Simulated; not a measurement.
# LiZnI3 (model cell, started as cubic perovskite with Zn in the octahedra): phonon inputs changed, part 2 of 2

Aim: a phonon run on LiZnI3 (model cell, started as cubic perovskite with Zn in the octahedra) at the usual settings, then tests of other inputs against it.

DFT PBEsol, scalar-relativistic, plane waves, PAW; PAW set soft_1.

So far, highest frequency on the path or at a solved wavevector (cm⁻¹): step 3 (response at finite wavevector) 144.

The structure was built from a prototype and need not be the compound's stable phase.

**4. Test: a larger cell**

The change under test: a larger cell. A larger cell should soften most modes. Against the base run the input also has a cap on SCF iterations.

The input, input.yaml:

```yaml
crystal:
  lattice:
    - [5.9012219903, 0.0, 0.0]
    - [0.0, 5.9012219903, 0.0]
    - [0.0, 0.0, 5.9012219903]
  atoms:
    - { symbol: Li, position: [0.0, 0.0, 0.0] }
    - { symbol: Zn, position: [0.5, 0.5, 0.5] }
    - { symbol: I, position: [0.5, 0.5, 0.0] }
    - { symbol: I, position: [0.5, 0.0, 0.5] }
    - { symbol: I, position: [0.0, 0.5, 0.5] }
kpoints:
  mp_grid: { grid: [6, 6, 6] }
hamiltonian:
  xc: pbesol
  pseudopotentials: { kind: paw, paw: { folder: soft_1 }, xc_functional: pbe }
scf:
  occupations: { method: methfessel_paxton, width: 0.2 }
  max_iter: 90
output:
  eigenvalues: true
phonons:
  method: dfpt
  qmesh: [2, 2, 2]
  temperatures: { t_max: 1000, t_step: 50 }
  qpath:
    path:
      - [[0.0, 0.0, 0.0], [0.0, 0.5, 0.0], [0.5, 0.5, 0.0], [0.0, 0.0, 0.0], [0.5, 0.5, 0.5], [0.0, 0.5, 0.0]]
      - [[0.5, 0.5, 0.5], [0.5, 0.5, 0.0]]
    npoints: 10
```

Run with:

```bash
$ dft run input.yaml --threads 4 --pin off --max-ram 16384MiB --backend cpu --events-out ev --progress --plain --runs-dir out
```

Numbers of over 12 decimals in the logs are rounded to 6 here.

The program printed:

```text
Engine: dft, aarch64-unknown-linux-gnu
Pseudopotentials: kind: paw
Pseudopotential: Li, paw, valence charge 3, recommended cutoff 420 eV (normal), soft_1/Li.paw
Pseudopotential: Zn, paw, valence charge 12, recommended cutoff 420 eV (normal), soft_1/Zn.paw
Pseudopotential: I, paw, valence charge 17, recommended cutoff 420 eV (normal), soft_1/I.paw
Functional definition: PBEsol
  exchange = pbesol_x
  correlation = pbesol_c
Crystal: 5 atoms, lattice volume = 205.507 Å³
Basis set: ecut = 420 eV, 3959 PW (Γ), exchange–correlation on 80×80×80 points (8 copies of the dense FFT grid, shifted against one another)
Bands: 40, of which v1, the nominal top of the filled ones, is band 33 counted from 1 (32 counted from 0)
Symmetry: 48 space group operations
k-points: 20 of 216
Non-local potential: Li, projectors of the file, l = 0: 3, l = 1: 2, l = 2: 1
Non-local potential: Zn, projectors of the file, l = 0: 2, l = 1: 2, l = 2: 3, l = 3: 1
Non-local potential: I, projectors of the file, l = 0: 2, l = 1: 2, l = 2: 2, l = 3: 1
PAW form: soft (Blöchl's): semilocal exchange-correlation on the pseudo side does not see the compensation charge
PAW frozen core: Zn, regenerated for the run's functional, and the local potential with it (the file was generated under x = pbe(κ = 0.804, μ = 0.219515), c = pbe(β = 0.066725))
PAW frozen core: I, regenerated for the run's functional, and the local potential with it (the file was generated under x = pbe(κ = 0.804, μ = 0.219515), c = pbe(β = 0.066725))
PAW one-centre angular grid: Li, 110 points (default); XC on 64 Gauss nodes
PAW one-centre angular grid: Zn, 590 points (default); XC on 64 Gauss nodes
PAW one-centre angular grid: I, 590 points (default); XC on 64 Gauss nodes
Initial density: superposition of atomic densities (chi_scale 0.1, normalization cell), built separately for each of the 2 bonded fragments (scf.initial_density.interfragment_charge_transfer: auto; true builds it for the cell as a whole; a typed value also counts as a typed key of the start: scf.initial_density.chi_scale says what that changes, if anything)
Initial wavefunctions: pseudopotential atomic-orbital guess
Functional: x = pbesol(κ = 0.804, μ = 0.123457), c = pbesol(β = 0.046)
SCF iter   1: F=—  HF=-25784.161073 eV  |F-HF|=—  |Δ(HF+E_count)|=         —  Δρ=4.48e-2  dr2=3.60e0  ethr=3.10e-3  ⟨swp⟩=8.3  Hψ=3767  notcnv=0
preconditioner: auto → LDOS  [metal: Δε(μ)=0.101 eV  Ē_g=10.522 eV  σ=0.200 eV  W_gap=0.41  n_scr=32 (ndim 8)  ℏωp=15.1 eV  f_vac=0.082  D(μ)=3.44/eV (n_scr^D=18)  β→1.0]
SCF iter   2: F=—  HF=-25785.167660 eV  |F-HF|=—  |Δ(HF+E_count)|=    1.01e0  S|Δr|=    0.00e0  Δρ=7.83e-2  dr2=6.85e0  ethr=3.10e-3  ⟨swp⟩=3.9  Hψ=1776  notcnv=0  defer=36  recentre
preconditioner: auto → none  [metal: Δε(μ)=0.123 eV  Ē_g=8.162 eV  σ=0.200 eV  W_gap=0.49  n_scr=32 (ndim 8)  ℏωp=15.1 eV  f_vac=0.237  D(μ)=0.54/eV (n_scr^D=0)  β→0.5]
SCF iter   3: F=—  HF=-25783.018344 eV  |F-HF|=—  |Δ(HF+E_count)|=    2.15e0  S|Δr|=    0.00e0  Δρ=1.27e-2  dr2=2.46e-1  ethr=3.10e-3  ⟨swp⟩=3.0  Hψ=1680  notcnv=0  defer=35
SCF iter   4: F=—  HF=-25782.953622 eV  |F-HF|=—  |Δ(HF+E_count)|=   6.47e-2  S|Δr|=    0.00e0  Δρ=1.49e-3  dr2=5.88e-3  ethr=3.72e-4  ⟨swp⟩=2.0  Hψ=1339  notcnv=0  defer=34
SCF iter   5: F=—  HF=-25782.956848 eV  |F-HF|=—  |Δ(HF+E_count)|=   3.23e-3  S|Δr|=    0.00e0  Δρ=1.18e-3  dr2=1.54e-3  ethr=8.91e-6  ⟨swp⟩=2.0  Hψ=1211  notcnv=0  defer=34
SCF iter   6: F=—  HF=-25782.957367 eV  |F-HF|=—  |Δ(HF+E_count)|=   5.20e-4  S|Δr|=    0.00e0  Δρ=2.19e-4  dr2=6.77e-5  ethr=2.34e-6  ⟨swp⟩=2.0  Hψ=964  notcnv=0  defer=34
SCF iter   7: F=—  HF=-25782.957334 eV  |F-HF|=—  |Δ(HF+E_count)|=   3.31e-5  S|Δr|=    0.00e0  Δρ=4.64e-5  dr2=3.09e-6  ethr=1.03e-7  ⟨swp⟩=2.2  Hψ=1430  notcnv=0  defer=34
SCF iter   8: F=—  HF=-25782.957335 eV  |F-HF|=—  |Δ(HF+E_count)|=   5.72e-7  S|Δr|=    0.00e0  Δρ=2.86e-5  dr2=7.25e-7  ethr=4.68e-9  ⟨swp⟩=2.0  Hψ=984  notcnv=0  defer=34
SCF iter   9: F=—  HF=-25782.957335 eV  |F-HF|=—  |Δ(HF+E_count)|=   1.99e-7  S|Δr|=    0.00e0  Δρ=1.19e-6  dr2=2.33e-9  ethr=1.10e-9  ⟨swp⟩=3.0  Hψ=1508  notcnv=0  defer=34
SCF iter  10: F=—  HF=-25782.957335 eV  |F-HF|=—  |Δ(HF+E_count)|=  2.22e-10  S|Δr|=    0.00e0  Δρ=4.04e-7  dr2=2.02e-10  ethr=3.53e-12  ⟨swp⟩=2.0  Hψ=1105  notcnv=0  defer=34
SCF iter  11: F=-25782.957335 eV  HF=-25782.957335 eV  |F-HF|=7.28e-12  |Δ(HF+E_count)|=  7.28e-12  S|Δr|=    0.00e0  Δρ=4.57e-8  dr2=2.77e-12  ethr=1.00e-12  ⟨swp⟩=14.8  Hψ=5201  notcnv=0
SCF 1 converged in 11 iterations: F = -25782.957335 eV  dr2 = 2.77e-12
[...]
eigensolver tolerance schedule: the retry pair's looser diagonalisation over-reported the residual by 282295.59 of it (diagonalisation noise at an unbounded share of the residual, at the tolerance the schedule requests for it); recorded, not acted on — ethr = c·dr2/N_el stays at c = 1.0e-1
[...]
SCF 2 converged in 6 iterations: F = -25782.957335 eV  dr2 = 1.10e-12
phonons: the bands overlap, so this run is a metal and interpolates without the dipole-dipole term. If the crystal is really an insulator or semiconductor, its LO-TO splitting is missing
NSCF: frozen V_eff on 20 k-points
NSCF: frozen V_eff on 64 k-points
DFPT response loops at q = (0, 0, 0) (fractional): preconditioner auto → none (partly filled bands, converged f_vac=0.237); β = 0.50; Broyden in place of MSR1
NSCF: frozen V_eff on 128 k-points
DFPT response loops at q = (0, 0, -0.5) (fractional): mixed as the last ones told, above
NSCF: frozen V_eff on 128 k-points
DFPT response loops at q = (0, -0.5, -0.5) (fractional): mixed as the last ones told, above
```

Wall time 4.4 min (4 threads of Arm Neoverse V1, shared host); peak memory 1.6 GiB.

The run was cut off at the time limit after its SCF cycle had converged; no result of it is taken.

The program's message: “Warning:”

The fault put into the input: a cell 6 % too long on each side.

**5. Test: cold smearing 0.2 eV**

The change under test: cold smearing 0.2 eV. Smearing changes how the states near the Fermi level or the gap screen a displacement.

Edit input.yaml of step 4 so:

```diff
@@ -2,5 +2,5 @@
   lattice:
-    - [5.9012219903, 0.0, 0.0]
-    - [0.0, 5.9012219903, 0.0]
-    - [0.0, 0.0, 5.9012219903]
+    - [5.5671905569, 0.0, 0.0]
+    - [0.0, 5.5671905569, 0.0]
+    - [0.0, 0.0, 5.5671905569]
   atoms:
@@ -17,4 +17,3 @@
 scf:
-  occupations: { method: methfessel_paxton, width: 0.2 }
-  max_iter: 90
+  occupations: { method: cold, width: 0.2 }
 output:
```

The program printed:

```text
Engine: dft, aarch64-unknown-linux-gnu
Pseudopotentials: kind: paw
Pseudopotential: Li, paw, valence charge 3, recommended cutoff 420 eV (normal), soft_1/Li.paw
Pseudopotential: Zn, paw, valence charge 12, recommended cutoff 420 eV (normal), soft_1/Zn.paw
Pseudopotential: I, paw, valence charge 17, recommended cutoff 420 eV (normal), soft_1/I.paw
Functional definition: PBEsol
  exchange = pbesol_x
  correlation = pbesol_c
Crystal: 5 atoms, lattice volume = 172.547 Å³
Basis set: ecut = 420 eV, 3407 PW (Γ), exchange–correlation on 80×80×80 points (8 copies of the dense FFT grid, shifted against one another)
Bands: 40, of which v1, the nominal top of the filled ones, is band 33 counted from 1 (32 counted from 0)
Symmetry: 48 space group operations
k-points: 20 of 216
Non-local potential: Li, projectors of the file, l = 0: 3, l = 1: 2, l = 2: 1
Non-local potential: Zn, projectors of the file, l = 0: 2, l = 1: 2, l = 2: 3, l = 3: 1
Non-local potential: I, projectors of the file, l = 0: 2, l = 1: 2, l = 2: 2, l = 3: 1
PAW form: soft (Blöchl's): semilocal exchange-correlation on the pseudo side does not see the compensation charge
PAW frozen core: Zn, regenerated for the run's functional, and the local potential with it (the file was generated under x = pbe(κ = 0.804, μ = 0.219515), c = pbe(β = 0.066725))
PAW frozen core: I, regenerated for the run's functional, and the local potential with it (the file was generated under x = pbe(κ = 0.804, μ = 0.219515), c = pbe(β = 0.066725))
PAW one-centre angular grid: Li, 110 points (default); XC on 64 Gauss nodes
PAW one-centre angular grid: Zn, 590 points (default); XC on 64 Gauss nodes
PAW one-centre angular grid: I, 590 points (default); XC on 64 Gauss nodes
Initial density: superposition of atomic densities (chi_scale 0.1, normalization cell, long waves kept (reshape's long-wave potential 0.01 eV rms))
Initial wavefunctions: pseudopotential atomic-orbital guess
Functional: x = pbesol(κ = 0.804, μ = 0.123457), c = pbesol(β = 0.046)
SCF iter   1: F=—  HF=-25784.318816 eV  |F-HF|=—  |Δ(HF+E_count)|=         —  Δρ=5.37e-2  dr2=3.33e0  ethr=3.10e-3  ⟨swp⟩=8.1  Hψ=3713  notcnv=0
preconditioner: auto → LDOS  [metal: Δε(μ)=0.064 eV  Ē_g=10.763 eV  σ=0.200 eV  W_gap=0.23  n_scr=32 (ndim 8)  ℏωp=16.5 eV  f_vac=0.052  D(μ)=3.29/eV (n_scr^D=18)  β→1.0]
SCF iter   2: F=—  HF=-25785.693929 eV  |F-HF|=—  |Δ(HF+E_count)|=    1.38e0  S|Δr|=    0.00e0  Δρ=9.25e-2  dr2=7.65e0  ethr=3.10e-3  ⟨swp⟩=4.1  Hψ=1843  notcnv=0  defer=36  recentre
preconditioner: auto → none  [metal: Δε(μ)=0.010 eV  Ē_g=8.681 eV  σ=0.200 eV  W_gap=0.04  n_scr=32 (ndim 8)  ℏωp=16.5 eV  f_vac=0.178  D(μ)=0.47/eV (n_scr^D=0)  β→0.5]
SCF iter   3: F=—  HF=-25783.333785 eV  |F-HF|=—  |Δ(HF+E_count)|=    2.36e0  S|Δr|=    0.00e0  Δρ=1.40e-2  dr2=1.92e-1  ethr=3.10e-3  ⟨swp⟩=3.0  Hψ=1668  notcnv=0  defer=38
SCF iter   4: F=—  HF=-25783.298614 eV  |F-HF|=—  |Δ(HF+E_count)|=   3.52e-2  S|Δr|=    0.00e0  Δρ=1.66e-3  dr2=3.25e-3  ethr=2.91e-4  ⟨swp⟩=2.0  Hψ=1301  notcnv=0  defer=37
SCF iter   5: F=—  HF=-25783.305622 eV  |F-HF|=—  |Δ(HF+E_count)|=   7.01e-3  S|Δr|=    0.00e0  Δρ=1.58e-3  dr2=2.41e-3  ethr=4.93e-6  ⟨swp⟩=2.0  Hψ=1617  notcnv=0  defer=37
SCF iter   6: F=—  HF=-25783.306163 eV  |F-HF|=—  |Δ(HF+E_count)|=   5.41e-4  S|Δr|=    0.00e0  Δρ=4.35e-4  dr2=1.75e-4  ethr=3.66e-6  ⟨swp⟩=2.0  Hψ=993  notcnv=0  defer=37
SCF iter   7: F=—  HF=-25783.306110 eV  |F-HF|=—  |Δ(HF+E_count)|=   5.34e-5  S|Δr|=    0.00e0  Δρ=1.59e-4  dr2=2.23e-5  ethr=2.65e-7  ⟨swp⟩=3.0  Hψ=1563  notcnv=0  defer=37
SCF iter   8: F=—  HF=-25783.306097 eV  |F-HF|=—  |Δ(HF+E_count)|=   1.30e-5  S|Δr|=    0.00e0  Δρ=3.36e-5  dr2=1.03e-6  ethr=3.37e-8  ⟨swp⟩=2.0  Hψ=881  notcnv=0  defer=37
SCF iter   9: F=—  HF=-25783.306099 eV  |F-HF|=—  |Δ(HF+E_count)|=   2.58e-6  S|Δr|=    0.00e0  Δρ=1.57e-6  dr2=1.99e-9  ethr=1.55e-9  ⟨swp⟩=2.0  Hψ=945  notcnv=0  defer=37
SCF iter  10: F=—  HF=-25783.306099 eV  |F-HF|=—  |Δ(HF+E_count)|=   2.94e-9  S|Δr|=    0.00e0  Δρ=6.82e-7  dr2=4.02e-10  ethr=3.01e-12  ⟨swp⟩=3.6  Hψ=1691  notcnv=0  defer=37
[...]
SCF 1 converged in 11 iterations: F = -25783.306099 eV  dr2 = 2.42e-12
[...]
eigensolver tolerance schedule: the retry pair's looser diagonalisation over-reported the residual by 58056.16 of it (diagonalisation noise at an unbounded share of the residual, at the tolerance the schedule requests for it); recorded, not acted on — ethr = c·dr2/N_el stays at c = 1.0e-1
[...]
SCF 2 converged in 9 iterations: F = -25783.306099 eV  dr2 = 9.95e-12
phonons: the bands overlap, so this run is a metal and interpolates without the dipole-dipole term. If the crystal is really an insulator or semiconductor, its LO-TO splitting is missing
NSCF: frozen V_eff on 20 k-points
NSCF: frozen V_eff on 64 k-points
DFPT response loops at q = (0, 0, 0) (fractional): preconditioner auto → none (partly filled bands, converged f_vac=0.185); β = 0.50; Broyden in place of MSR1
NSCF: frozen V_eff on 128 k-points
DFPT response loops at q = (0, 0, -0.5) (fractional): mixed as the last ones told, above
NSCF: frozen V_eff on 128 k-points
DFPT response loops at q = (0, -0.5, -0.5) (fractional): mixed as the last ones told, above
```

It took 4.4 min on 4 threads; peak memory 1.5 GiB.

The run was cut off at the time limit after its SCF cycle had converged; no result of it is taken.

The program's message: “Warning:”

**6. Summary of results**

* highest optical mode at the zone centre (no LO-TO term), base: 112 cm⁻¹
* lowest optical zone-centre mode, base: -171 cm⁻¹

What this shows: With a larger cell the run was stopped at its time limit after 261 s, which says nothing on the setting. With cold smearing 0.2 eV the run was stopped at its time limit after 261 s, which says nothing on the setting. The base run itself has imaginary modes: it ran to its end, but the structure is not a minimum. With no gap, or one that is small against the smearing, the frequencies hang on the k mesh and the smearing, most of all near Kohn anomalies. Spin-orbit coupling is left out, which can matter for the heavy elements here. The PAW files were made for PBE and serve the other functionals too. The starting cell was built on a prototype and not taken from a measurement, so the phase need not exist. These are harmonic frequencies at zero temperature: anharmonic shifts, linewidths and thermal expansion are left out.

[Logs are printed without paths, hosts, clocks, repeated set-up lines and the standing remarks that a program may print on its own settings, such as how far it seeks lower states.]

[Hosts, paths, dates, database ids (printed as entryN), source tags and the programs' standing remarks are cut or masked in the printed files.]
